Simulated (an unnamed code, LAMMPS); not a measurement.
# Amorphous ZrO2 at 4.68 g/cm^3 (84 atoms): geometry optimisation, part 2 of 4

How does amorphous ZrO2 at 4.68 g/cm^3 (84 atoms) relax, and what do bonds, charges and levels look like afterwards?

unnamed code; Kohn-Sham DFT, PBE, PAW (set soft_2), plane waves.

The cell: 28 Zr and 56 O. The quench rate of 50 K/ps is orders of magnitude faster than experiment. The starting topology of bonds comes from the classical model. Only the Γ point is sampled in the main run, in a cell whose shortest periodic width is 11 Å.

So far. Step 3 (Single point at the start): Neighbours are counted within 2.82 Å (O-Zr).

## Step 4: Relaxation

The atoms are relaxed in the fixed cell, aiming at the force tolerance of the input.

The input, input.yaml:

```yaml
crystal:
  lattice:
    - [10.6975, 0.0, 0.0]
    - [0.0, 10.6975, 0.0]
    - [0.0, 0.0, 10.6975]
  atoms:
    [... the 84 atom lines of step 3 ...]
kpoints:
  mp_grid: { grid: [1, 1, 1] }
hamiltonian:
  xc: pbe
scf:
  occupations: { method: fermi_dirac, width: 0.025 }
output:
  forces: true
relax:
  f_tol: 0.04
  max_steps: 250
```

The run is started by

```
$ dft run input.yaml --threads 4 --pin off --max-ram 8192MiB --backend cpu --events-out ev --progress --plain --runs-dir out
```

Numbers of over 12 decimals in the logs are rounded to 6 here.

Output:

```text
[...]
Crystal: 84 atoms, lattice volume = 1224.185 Å³
Basis set: ecut = 420 eV, 23847 PW (Γ), exchange–correlation on 144×144×144 points (8 copies of the dense FFT grid, shifted against one another)
Bands: 420, of which v1, the nominal top of the filled ones, is band 336 counted from 1 (335 counted from 0)
Symmetry: 1 space group operations
[...]
k-points: 1
[...]
SCF iter   1: F=—  HF=-149056.132624 eV  |F-HF|=—  |Δ(HF+E_count)|=         —  Δρ=4.06e-3  dr2=1.99e-1  ethr=1.77e-3  ⟨swp⟩=5.0  Hψ=1556  notcnv=0  defer=50
[...]
SCF iter   6: F=-149056.115192 eV  HF=-149056.115156 eV  |F-HF|=3.50e-5  |Δ(HF+E_count)|=   1.60e-5  Δρ=5.79e-5  dr2=3.63e-5  ethr=5.95e-9  ⟨swp⟩=3.0  Hψ=1483  notcnv=0
SCF 1 converged in 6 iterations: F = -149056.115192 eV  dr2 = 3.63e-5
[...]
relax step   1: F+E_penalty+E_count = -149056.11519152 eV  Δ(F+E_penalty+E_count) = +0.000e0 eV  max|allowed force component| = 2.174e0 eV/Å  Δτ_max = 0.0000 Å  (6 SCF iters, dr2 threshold 4.00e-5 eV, accepted)
[...]
relax step   2: F+E_penalty+E_count = -149057.16735561 eV  Δ(F+E_penalty+E_count) = -1.052e0 eV  max|allowed force component| = 9.487e-1 eV/Å  Δτ_max = 0.1300 Å  (7 SCF iters, dr2 threshold 1.00e-4 eV, accepted)
[...]
relax step   3: F+E_penalty+E_count = -149057.78281608 eV  Δ(F+E_penalty+E_count) = -6.155e-1 eV  max|allowed force component| = 6.092e-1 eV/Å  Δτ_max = 0.0647 Å  (6 SCF iters, dr2 threshold 5.62e-5 eV, accepted)
relax step   4: F+E_penalty+E_count = -149058.30247666 eV  Δ(F+E_penalty+E_count) = -5.197e-1 eV  max|allowed force component| = 2.774e-1 eV/Å  Δτ_max = 0.2000 Å  (7 SCF iters, dr2 threshold 7.07e-5 eV, accepted)
relax step   5: F+E_penalty+E_count = -149058.44292390 eV  Δ(F+E_penalty+E_count) = -1.404e-1 eV  max|allowed force component| = 1.716e-1 eV/Å  Δτ_max = 0.2000 Å  (7 SCF iters, dr2 threshold 1.59e-5 eV, accepted)
relax step   6: F+E_penalty+E_count = -149058.53111054 eV  Δ(F+E_penalty+E_count) = -8.819e-2 eV  max|allowed force component| = 1.921e-1 eV/Å  Δτ_max = 0.2000 Å  (8 SCF iters, dr2 threshold 6.10e-6 eV, accepted)
relax step   7: F+E_penalty+E_count = -149058.58452404 eV  Δ(F+E_penalty+E_count) = -5.341e-2 eV  max|allowed force component| = 1.780e-1 eV/Å  Δτ_max = 0.2000 Å  (7 SCF iters, dr2 threshold 1.41e-5 eV, accepted)
relax step   8: F+E_penalty+E_count = -149058.64676950 eV  Δ(F+E_penalty+E_count) = -6.225e-2 eV  max|allowed force component| = 1.527e-1 eV/Å  Δτ_max = 0.2000 Å  (7 SCF iters, dr2 threshold 2.72e-5 eV, accepted)
relax step   9: F+E_penalty+E_count = -149058.70183807 eV  Δ(F+E_penalty+E_count) = -5.507e-2 eV  max|allowed force component| = 1.723e-1 eV/Å  Δτ_max = 0.1951 Å  (7 SCF iters, dr2 threshold 1.72e-5 eV, accepted)
relax step  10: F+E_penalty+E_count = -149058.74336177 eV  Δ(F+E_penalty+E_count) = -4.152e-2 eV  max|allowed force component| = 1.210e-1 eV/Å  Δτ_max = 0.2000 Å  (7 SCF iters, dr2 threshold 2.19e-5 eV, accepted)
relax step  11: F+E_penalty+E_count = -149058.75922772 eV  Δ(F+E_penalty+E_count) = -1.587e-2 eV  max|allowed force component| = 7.020e-2 eV/Å  Δτ_max = 0.0927 Å  (7 SCF iters, dr2 threshold 7.22e-6 eV, accepted)
relax step  12: F+E_penalty+E_count = -149058.76492383 eV  Δ(F+E_penalty+E_count) = -5.696e-3 eV  max|allowed force component| = 3.879e-2 eV/Å  Δτ_max = 0.0497 Å  (7 SCF iters, dr2 threshold 1.66e-6 eV, accepted)
[...]
relax step  13: F+E_penalty+E_count = -149058.76492405 eV  Δ(F+E_penalty+E_count) = -2.151e-7 eV  max|allowed force component| = 3.875e-2 eV/Å  Δτ_max = 0.0000 Å  (4 SCF iters, accepted)
SCF converged after 4 iterations
Free energy (F): -149058.764924 eV
[...]
Internal energy: -149058.764924 eV  (E = F + TS)
E sigma→0 (E₀):  -149058.764924 eV
Fermi energy:    9.052994 eV
[...]
--- Forces (eV/Å), atoms counted from 1 ---
  atom   1  Zr    -0.00600349     0.00931126     0.00124375
  atom   2  Zr    -0.00100673    -0.00138029    -0.00869691
  atom   3  Zr     0.00880638    -0.01651782    -0.02527554
  atom   4  Zr    -0.01237486    -0.02933893     0.00371506
  atom   5  Zr     0.01562632     0.00694463     0.00880851
  atom   6  Zr    -0.02137914     0.01612709     0.01727859
  atom   7  Zr    -0.00104271    -0.01033471     0.01390136
  atom   8  Zr    -0.00011525    -0.00045706    -0.00892450
  atom   9  Zr     0.00286015     0.00747043     0.00332581
  atom  10  Zr    -0.00904699    -0.00325751    -0.00239278
  atom  11  Zr    -0.00025137     0.00820200    -0.01237987
  atom  12  Zr     0.00364587     0.00847531     0.03401338
  atom  13  Zr     0.01718874     0.03875375    -0.01393074
  atom  14  Zr     0.01174276     0.01628290     0.00574407
[...]
atom  83  O     -0.00406196    -0.00347610     0.03282164
  atom  84  O      0.00261788    -0.00088926     0.01688679
  max |Σ_I F_I| component: 5.83e-5 eV/Å
--- Relaxed structure (13 steps of the walk, 13 accepted, 0 SCFs on fresh bases) ---
  F+E_penalty+E_count = -149058.76492405 eV   max|allowed force component| = 3.875e-2 eV/Å
  atoms:
    - { symbol: Zr, position: [0.934814, 0.536720, 0.909328] }
    - { symbol: Zr, position: [0.673712, 0.553249, 0.385237] }
    - { symbol: Zr, position: [0.502460, 0.065265, 0.126702] }
    - { symbol: Zr, position: [0.346917, 0.198066, 0.883210] }
[...]
- { symbol: O, position: [0.321911, 0.738985, 0.011970] }
```

Wall time 2.3 min (4 threads of Arm Neoverse V1, shared host); peak memory 1.6 GiB; 8.8 min of CPU time.

The steps of the relaxation:

```csv
step,energy less that of the first step (eV),largest force component (eV/Å)
1,0.0000,2.1742
2,-1.0522,0.9487
3,-1.6676,0.6092
4,-2.1873,0.2773
5,-2.3277,0.1716
6,-2.4159,0.1921
7,-2.4693,0.1780
8,-2.5316,0.1527
9,-2.5866,0.1723
10,-2.6282,0.1210
11,-2.6440,0.0702
12,-2.6497,0.0388
13,-2.6497,0.0388
```

The atoms that moved most (Å):

```csv
atom,dx,dy,dz,length
O60,0.797,0.185,-0.559,0.991
O33,0.252,0.378,0.695,0.830
O69,0.304,0.550,-0.079,0.634
O57,-0.042,0.472,0.402,0.621
O48,-0.203,0.102,0.539,0.585
O54,-0.259,-0.488,-0.132,0.568
O78,0.335,-0.423,-0.036,0.541
Zr15,0.246,-0.374,-0.281,0.529
```

The relaxation changed the energy by -31.5 meV/atom, and atoms moved by 0.28 Å r.m.s., 0.99 Å at most.

## Step 5: Distances and neighbours after relaxation

Bonds before and after, by the cutoffs listed below:

| pair | bonds before | bonds after | mean before (Å) | mean after (Å) | spread before (Å) | spread after (Å) |
| --- | --- | --- | --- | --- | --- | --- |
| O-Zr | 170 | 168 | 2.173 | 2.166 | 0.102 | 0.146 |

Density 4.68 g/cm³, 14.57 Å³ an atom.

Pair distribution functions g(r), in bins of 0.1 Å:

```csv
r (Å),total,O-O,O-Zr,Zr-Zr
1.75,0.00,0.00,0.00,0.00
1.85,0.08,0.00,0.18,0.00
1.95,0.99,0.00,2.23,0.00
2.05,2.81,0.00,6.31,0.00
2.15,3.54,0.00,7.95,0.00
2.25,1.59,0.00,3.57,0.00
2.35,0.60,0.00,1.35,0.00
2.45,0.14,0.10,0.21,0.00
2.55,0.72,1.23,0.38,0.00
2.65,1.10,2.11,0.35,0.00
2.75,0.88,1.98,0.00,0.00
2.85,0.85,1.91,0.00,0.00
2.95,1.24,2.71,0.07,0.00
3.05,0.95,1.88,0.20,0.26
3.15,1.09,2.14,0.13,0.75
3.25,0.79,1.42,0.24,0.46
3.35,0.86,0.94,0.33,2.65
3.45,0.95,1.21,0.47,1.88
3.55,0.83,1.03,0.29,2.17
3.65,0.87,1.02,0.42,2.07
3.75,1.08,0.75,0.80,3.53
3.85,0.75,0.42,0.84,1.68
3.95,1.10,0.52,1.04,3.67
4.05,1.13,1.06,1.02,1.83
4.15,0.91,0.86,0.97,0.87
4.25,1.19,0.96,1.48,0.96
4.35,1.28,0.79,2.07,0.13
4.45,0.81,0.50,1.28,0.13
4.55,1.08,0.57,1.65,0.84
4.65,0.98,0.66,1.44,0.47
4.75,1.15,0.80,1.73,0.22
4.85,1.02,0.56,1.50,0.95
4.95,0.87,0.71,1.24,0.00
5.05,1.01,1.10,1.00,0.68
5.15,0.90,0.98,0.89,0.65
5.25,1.07,1.28,0.92,0.81
```

Bonds by pair of elements; cutoffs follow the first minimum of g(r), held within bounds set by covalent radii, and pairs that aren't listed don't count as bonded:

```
pair A-B  cutoff (Å)  bonds  mean length (Å)  spread (Å)  shortest (Å)  B about A  A about B
    O-Zr        2.83    168             2.17       0.146          1.88          3          6
```

How many atoms have how many bonded neighbours:

| element | mean | 2 | 3 | 4 | 5 | 6 | 7 |
| --- | --- | --- | --- | --- | --- | --- | --- |
| O | 3 | 8 | 40 | 8 | 0 | 0 | 0 |
| Zr | 6 | 0 | 0 | 0 | 6 | 16 | 6 |

Bond angles (no mean is given where the spread exceeds 20°):

| angle | count | mean (°) | spread (°) |
| --- | --- | --- | --- |
| O-Zr-O | 426 | - | - |
| Zr-O-Zr | 176 | 117 | 18.6 |

Bond length by coordination (bonds to H left out):

```csv
element,coordination,atoms,mean bond length (Å)
O,2,8,1.99
O,3,40,2.16
O,4,8,2.27
Zr,5,6,2.09
Zr,6,16,2.16
Zr,7,6,2.23
```

For some of the pairs, g(r) has its first main peak near 2.1 Å (O-Zr). Counting bonds as in the table, 71 % of O atoms have 3 and 57 % of Zr atoms have 6 bonded neighbours. Bonds at O atoms with 2 neighbours average 1.99 Å, against 2.27 Å at those with 4.

(Continued in part 3 of 4.)

[Logs are printed without paths, hosts, clocks, repeated set-up lines and the standing remarks that a program may print on its own settings, such as how far it seeks lower states.]

[Hosts, paths, dates, database ids (printed as entryN), source tags and the programs' standing remarks are cut or masked in the printed files.]
